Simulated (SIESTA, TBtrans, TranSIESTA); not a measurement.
# 11 atomic layers of GaSb(001), Sb-terminated, between W(100) leads (relaxed at zero bias, lead layers held): electron transport, part 4 of 4

Aim: how much does the transmission of 11 atomic layers of GaSb(001), Sb-terminated, between W(100) leads (relaxed at zero bias, lead layers held) hang on the level of theory, and what does each level cost? The current runs along the third cell vector; the first and last atoms are layers of the leads.

SIESTA 5.4.2, TranSIESTA 5.4.2 and TBtrans 5.4.2; PBE, numerical atomic orbitals (DZP), PseudoDojo norm-conserving files converted to PSML; other levels are named step by step (the session's first sound run).

So far, conductance (G₀): step 6 (transmission at zero bias) 0.101; step 8 (case basis SZP, periodic cell) 0.102; step 10 (LDA PseudoDojo norm-conserving, case functional LDA, periodic …) 0.108.

**11. Self-consistent junction, 0 V (run 2)**

This step: PBE, numerical atomic orbitals (DZP), PseudoDojo norm-conserving files converted to PSML; periodic run of the junction (SIESTA 5.4.2).

 The transverse mesh named in this case acts in the transmission step alone.

The input, DEV.fdf:

```
SystemLabel DEV
NumberOfAtoms 37
NumberOfSpecies 3
%block ChemicalSpeciesLabel
  1 74 W
  2 51 Sb
  3 31 Ga
%endblock ChemicalSpeciesLabel
LatticeConstant 1.0 Ang
%block LatticeVectors
  4.497199 0.000000 0.000000
  0.000000 4.497199 0.000000
  0.000000 0.000000 38.553821
%endblock LatticeVectors
AtomicCoordinatesFormat Ang
%block AtomicCoordinatesAndAtomicSpecies
  0.000000 0.000000 0.795000 1
  2.248600 2.248600 0.795000 1
  2.248600 0.000000 2.385000 1
  0.000000 2.248600 2.385000 1
  0.000000 0.000000 3.975000 1
  2.248600 2.248600 3.975000 1
  2.248600 0.000000 5.565000 1
  0.000000 2.248600 5.565000 1
  0.000000 0.000002 7.140862 1
  2.248600 2.248599 7.196220 1
  2.248601 -0.000000 8.680718 1
  -0.000000 2.248600 8.672443 1
  0.000001 0.000002 10.450183 2
  2.248600 0.000001 12.255886 3
  2.248600 2.248600 13.819745 2
  0.000000 2.248600 15.404592 3
  0.000000 0.000000 16.950312 2
  2.248600 0.000000 18.481337 3
  2.248600 2.248600 20.012799 2
  0.000000 2.248600 21.557112 3
  0.000000 0.000000 23.139826 2
  2.248600 -0.000000 24.698816 3
  2.248598 2.248599 26.505558 2
  2.248613 0.000000 28.279067 1
  -0.000001 2.248599 28.285661 1
  0.000006 0.000001 29.764136 1
  2.248600 2.248600 29.819010 1
  2.248601 0.000001 31.396810 1
  0.000001 2.248600 31.394188 1
  0.000000 0.000000 32.988821 1
  2.248600 2.248600 32.988821 1
  2.248600 0.000000 34.578821 1
  0.000000 2.248600 34.578821 1
  0.000000 0.000000 36.168821 1
  2.248600 2.248600 36.168821 1
  2.248600 0.000000 37.758821 1
  0.000000 2.248600 37.758821 1
%endblock AtomicCoordinatesAndAtomicSpecies
XC.Functional GGA
XC.Authors PBE
PAO.BasisSize DZP
PAO.EnergyShift 0.01 Ry
PAO.SplitNorm 0.15
Mesh.Cutoff 300 Ry
ElectronicTemperature 300 K
Spin non-polarized
MaxSCFIterations 200
SCF.MustConverge true
SCF.DM.Tolerance 0.0001
SCF.H.Tolerance 0.001 eV
SCF.Mixer.Method Pulay
SCF.Mixer.Weight 0.05
SCF.Mixer.History 10
WriteMullikenPop 1
%block kgrid.MonkhorstPack
  6 0 0 0.0
  0 6 0 0.0
  0 0 2 0.0
%endblock kgrid.MonkhorstPack
%block TS.Elecs
  Left
  Right
%endblock TS.Elecs
%block TS.Elec.Left
  HS ELEC.TSHS
  DM-init bulk
  chemical-potential Left
  semi-inf-direction -A3
  electrode-position 1
  bulk true
  Eta 0.0001 eV
  Out-of-core true
  tbt.Out-of-core false
%endblock TS.Elec.Left
%block TS.Elec.Right
  HS ELEC.TSHS
  DM-init bulk
  chemical-potential Right
  semi-inf-direction +A3
  electrode-position end -1
  bulk true
  Eta 0.0001 eV
  Out-of-core true
  tbt.Out-of-core false
%endblock TS.Elec.Right
%block TS.ChemPots
  Left
  Right
%endblock TS.ChemPots
%block TS.ChemPot.Left
  mu V/2
  contour.eq
    begin
      C-Left
      T-Left
    end
%endblock TS.ChemPot.Left
%block TS.Contour.C-Left
  part circle
  from -100.0 eV + V/2 to -10 kT + V/2
  points 40
  method g-legendre
%endblock TS.Contour.C-Left
%block TS.Contour.T-Left
  part tail
  from prev to inf
  points 10
  method g-fermi
%endblock TS.Contour.T-Left
%block TS.ChemPot.Right
  mu -V/2
  contour.eq
    begin
      C-Right
      T-Right
    end
%endblock TS.ChemPot.Right
%block TS.Contour.C-Right
  part circle
  from -100.0 eV - V/2 to -10 kT - V/2
  points 40
  method g-legendre
%endblock TS.Contour.C-Right
%block TS.Contour.T-Right
  part tail
  from prev to inf
  points 10
  method g-fermi
%endblock TS.Contour.T-Right
TS.Elecs.Neglect.Principal true
TS.Contours.Eq.Pole 2.5 eV
%block TS.Contours.nEq
  neq
%endblock TS.Contours.nEq
%block TS.Contour.nEq.neq
  part line
  from -|V|/2 - 5 kT to |V|/2 + 5 kT
  delta 0.02 eV
  method mid-rule
%endblock TS.Contour.nEq.neq
Diag.ParallelOverK true
SaveElectrostaticPotential true
DM.UseSaveDM true
SolutionMethod diagon
TS.HS.Save true
```

Launch:

```
OMP_NUM_THREADS=1 mpirun -n 4 siesta DEV.fdf > dense.scf0.out
```

The log of the run:

```text
[...]
initatomlists: Number of atoms, orbitals, and projectors:     37   692  1030
siesta: k-grid: Number of k-points = 46
Attempting to read DM from file... Failed...
InitMesh: MESH = 48 x 48 x 432 = 995328
[...]
iscf     Eharris(eV)        E_KS(eV)     FreeEng(eV)     dDmax    Ef(eV) dHmax(eV)
[...]
scf:   24   -78882.807055   -78882.807044   -78882.860758  0.000107 -3.330101  0.002540
   scf:   25   -78882.807061   -78882.807053   -78882.860761  0.000087 -3.330040  0.001744
   scf:   26   -78882.807056   -78882.807054   -78882.860762  0.000033 -3.330022  0.001414
   scf:   27   -78882.807060   -78882.807057   -78882.860763  0.000086 -3.329988  0.000899
[...]
SCF Convergence by DM+H criterion
max |DM_out - DM_in|         :     0.0000861669
max |H_out - H_in|      (eV) :     0.0008985404
SCF cycle converged after 27 iterations
siesta:         Total =  -78882.807057
siesta:         Fermi =      -3.329988
Job completed
```

The job ended after 8.6 min (4 MPI ranks of Arm Neoverse V1, shared host; peak memory 1.8 GiB).

Counted from each run's Fermi level, the end layer's on-site energies lie 0.048 eV from those of the bulk electrode, a small step on average.

**12. Transmission at zero bias**

This step: PBE, numerical atomic orbitals (DZP), PseudoDojo norm-conserving files converted to PSML; Hamiltonian of the periodic cell between leads' self-energies (TBtrans 5.4.2).

The input, TBT.fdf:

```
TS.Voltage 0 eV
TBT.HS DEV.TSHS
%block TBT.k
  24 0 0 0.0
  0 24 0 0.0
  0 0 1 0.0
%endblock TBT.k
%block TBT.Contour.line
  from -0.62 eV to 0.62 eV
  delta 0.04 eV
  method mid-rule
%endblock TBT.Contour.line
TBT.T.Bulk true
TBT.DOS.Gf true
TBT.T.Eig 0
TBT.Elecs.Eta 0.0001 eV
%include DEV.fdf
```

Launch:

```
OMP_NUM_THREADS=1 mpirun -n 4 tbtrans TBT.fdf > dense.tbt0.out
```

The log of the run:

```text
[set-up: chosen lines alone; mixer, timer, moment and ruler lines and repeats of a warning are left out throughout]
                           *  WELCOME TO TBtrans  *
reinit: Reading from file TBT.fdf
reinit: System Label: DEV
tbt: Number of transport k-points = 290
tbt: Electronic temperature (reference)             =  300.0000 K
tbt: No applied bias
tbt:           >> Electrodes <<
tbt: >> Left
tbt:   Chemical shift                               =    0.000000 eV
tbt:   Electronic temperature                       =  300.000000 K
[...]
tbt:   Electronic temperature                       =  300.000000 K
tbt:   Electrode self-energy imaginary Eta          =  0.1000E-03 eV
ts:              >> TBtrans contour <<
 Left principal cell is perfect!
 Right principal cell is perfect!
Region (21): [A]-device
  [ 9 -- 29 ]
  [ 1 -- 8 ]
  [ 9 -- 14 ]
  [ 30 -- 37 ]
  [ 23 -- 29 ]
Region (4): [TRI] device region
tbt: [memory] sum of electrode and sparse: 21.855 MB
tbt: Estimated file size of DEV.TBT.nc: 23.851 MB
[...]
Currents (ensure entire Fermi function window):
Left -> Right, V [V] / I [A]:  0.00000     V /  0.00000     A
Left -> Right, V [V] / P [W]:  0.00000     V /  0.00000     W
```

It took 15 min on 4 MPI ranks; peak memory 0.27 GiB.

One spin. The transmission by energy, zero at the Fermi level:

```csv
energy (eV),transmission
-0.600,0.0530
-0.560,0.0756
-0.480,0.0842
-0.440,0.0895
-0.360,0.0680
-0.320,0.133
-0.240,0.152
-0.200,0.164
-0.160,0.150
-0.080,0.152
-0.040,0.132
0.000,0.119
0.040,0.114
0.080,0.106
0.160,0.0861
0.200,0.0962
0.240,0.0816
0.320,0.0910
0.360,0.104
0.440,0.132
0.480,0.134
0.560,0.136
0.600,0.124
```

The conductance is 0.122 G0, 21 % over that of the case periodic cell. Per area that is a resistance of 0.0214 Ω µm², or 20.3 fΩ m² once the contact resistance of the lead's 2.403 channels (thermal mean) is taken off.

**13. Levels compared**

This step: transmission of one junction over levels of basis, functional and code, with cost (SIESTA post-processed).

The levels are set side by side. They share one geometry, unless a row names other leads, so they differ by the settings that each row names.

Times from shared hosts; unsound rungs are left out. Ladder, by row:

```csv
level,program,"T at E_F, sum over listed spins",conductance (G0),r.m.s. of T(E) from the first row,"core-minutes, all zero-bias steps"
periodic cell,TBtrans,0.09178,0.1008,0,51.73
"basis SZP, periodic cell",TBtrans,0.09317,0.1021,0.01805,21.15
"functional LDA, periodic cell",TBtrans,0.09568,0.1082,0.01412,55.7
"periodic cell, transverse k mesh 24×24",TBtrans,0.1186,0.1222,0.01489,97.62
```

1e-10 stands for smaller values and for energies where a level's lead has no channel. The transmission by energy, zero at the Fermi level:

```csv
energy (eV),periodic cell,"basis SZP, periodic cell","functional LDA, periodic cell","periodic cell, transverse k mesh …"
-0.600,0.0618,0.0270,0.0565,0.0530
-0.560,0.0703,0.0810,0.0891,0.0756
-0.520,0.0504,0.0487,0.0621,0.0576
-0.440,0.0943,0.106,0.0904,0.0895
-0.400,0.0734,0.0806,0.0781,0.0872
-0.360,0.0777,0.0866,0.0867,0.0680
-0.320,0.133,0.121,0.142,0.133
-0.280,0.113,0.108,0.132,0.131
-0.200,0.166,0.170,0.168,0.164
-0.160,0.156,0.149,0.161,0.150
-0.120,0.136,0.133,0.142,0.146
-0.080,0.125,0.132,0.128,0.152
-0.040,0.104,0.115,0.0997,0.132
0.000,0.0918,0.0932,0.0957,0.119
0.040,0.0951,0.0905,0.122,0.114
0.080,0.116,0.104,0.117,0.106
0.120,0.115,0.108,0.143,0.0982
0.160,0.0884,0.0709,0.116,0.0861
0.200,0.0997,0.0627,0.112,0.0962
0.240,0.0998,0.0874,0.116,0.0816
0.280,0.0849,0.0598,0.100,0.0909
0.320,0.0815,0.0623,0.0987,0.0910
0.360,0.0855,0.0757,0.0993,0.104
0.400,0.0979,0.0970,0.109,0.117
0.440,0.101,0.0708,0.132,0.132
0.520,0.131,0.101,0.132,0.132
0.560,0.152,0.137,0.151,0.136
0.600,0.143,0.130,0.161,0.124
```

**14. Outcome**

```json
{
 "conductance, periodic cell": "0.101 G₀",
 "conductance, basis SZP, periodic cell": "0.102 G₀",
 "conductance, functional LDA, periodic cell": "0.108 G₀",
 "conductance, periodic cell, transverse k mesh 24×24": "0.122 G₀",
 "largest force component left on a free atom in the relaxation shown, at its settings": "0.0764 eV/Å"
}
```

What this shows: The conductance is 0.101 G0 by periodic cell and spans 0.101 (periodic cell) to 0.122 G0 (periodic cell, transverse k mesh 24×24) over the 4 levels of the ladder counted here; side tests aren't counted. So the choice matters moderately. In the case periodic cell the junction passes 4.0 % of what the lead's channels allow. Among rungs that give a conductance the cost spans 21 to 98 core-minutes on shared hosts, where costs within about 30 % count as alike and the number of cycles enters too; among the ladder's rungs the cheapest within 10 % of the conductance by periodic cell is basis SZP, periodic cell, a match at the Fermi level that need not hold over the whole curve. In the case basis SZP, periodic cell T(E) doesn't run one way near the Fermi level; it lies from 0.091 to 0.13 within 0.08 eV. T(E) is not on one transverse mesh throughout (12×12 and 24×24), so differences between cases hold the meshes' errors too. The barrier is strained to the lead's lattice, with one termination and registry; semilocal functionals give it too small a gap. Spin-orbit coupling is left out. Of the session's 16 records, 4 are not shown: repeated electrode runs and relaxations, cycles of the same form as earlier ones, some side tests of settings, or summaries that rest on unsound runs.

[Logs are printed without paths, hosts, clocks, repeated set-up lines and the standing remarks that a program may print on its own settings, such as how far it seeks lower states.]

[Hosts, paths, dates, database ids (printed as entryN), source tags and the programs' standing remarks are cut or masked in the printed files.]

[The hand estimate by Mott's formula is printed only where it lies within 25 % of the full integral.]
